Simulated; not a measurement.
Computed results, one entry a study.

```cif
data_tisi
_symmetry_space_group_name_H-M 'P6_3/mmc'
_symmetry_Int_Tables_number 194
_cell_length_a 4.3043
_cell_length_b 4.3043
_cell_length_c 4.8620
_cell_angle_alpha 90.000
_cell_angle_beta 90.000
_cell_angle_gamma 120.000
_cell_volume 78.01
loop_
_atom_site_label
_atom_site_type_symbol
_atom_site_symmetry_multiplicity
_atom_site_Wyckoff_symbol
_atom_site_fract_x
_atom_site_fract_y
_atom_site_fract_z
_atom_site_occupancy
Ti1 Ti 2 d 0.33333 0.66667 0.75000 1
Si1 Si 2 c 0.33333 0.66667 0.25000 1
_calc_subject 'Lattice dynamics of TiSi (model cell, started as wurtzite)'
_calc_method 'DFT LDA, scalar-relativistic, plane waves, PAW'
_calc_program 'unnamed code'
_calc_settings_of_one_run 'cutoff 420 eV, 12×12×8 k-mesh, 2×2×2 q-mesh, Methfessel-Paxton occupations, smearing width 0.15 eV'
_calc_cost '5 runs, 4.9 min in all on 4 threads of Arm Neoverse V1, shared host (the runs of this entry)'
_calc_notes 'The structure was built from a prototype and need not be the compound’s stable phase. The program’s warnings: phonon interpolation lacks quadrupole term and vibrations at or below zero. The relaxed cell left the space group of the starting entry, even within 0.1 Å, so it may not be the phase that the entry, or a measurement on it, describes. With no gap, or one that is small against the smearing, the frequencies hang on the k mesh and the smearing, most of all near Kohn anomalies. The starting cell was built on a prototype and not taken from a measurement, so the phase need not exist. The q mesh stands for a supercell only 8.6 Å across, so branches between the solved wavevectors are rough. These are harmonic frequencies at zero temperature: anharmonic shifts, linewidths and thermal expansion are left out.'
_calc_space_group_after_relaxation_within_0p01_a 'P6_3/mmc'
_calc_volume_per_atom '19.5 Å³'
_calc_electronic_character 'no gap on this mesh'
_calc_highest_optical_mode_at_the_zone_centre_no_lo_to_term '451 cm⁻¹'
_calc_lowest_optical_zone_centre_mode '118 cm⁻¹'
_calc_lowest_mode_on_the_q_mesh_acoustic_modes_at_gamma_apart '-21.4 cm⁻¹'
_calc_highest_frequency_on_the_path_or_at_a_solved_wavevector '456 cm⁻¹'
_calc_imaginary_modes_on_the_2x2x2_q_mesh 'yes'
```

[Logs are printed without paths, hosts, clocks, repeated set-up lines and the standing remarks that a program may print on its own settings, such as how far it seeks lower states.]

[Hosts, paths, dates, database ids (printed as entryN), source tags and the programs' standing remarks are cut or masked in the printed files.]
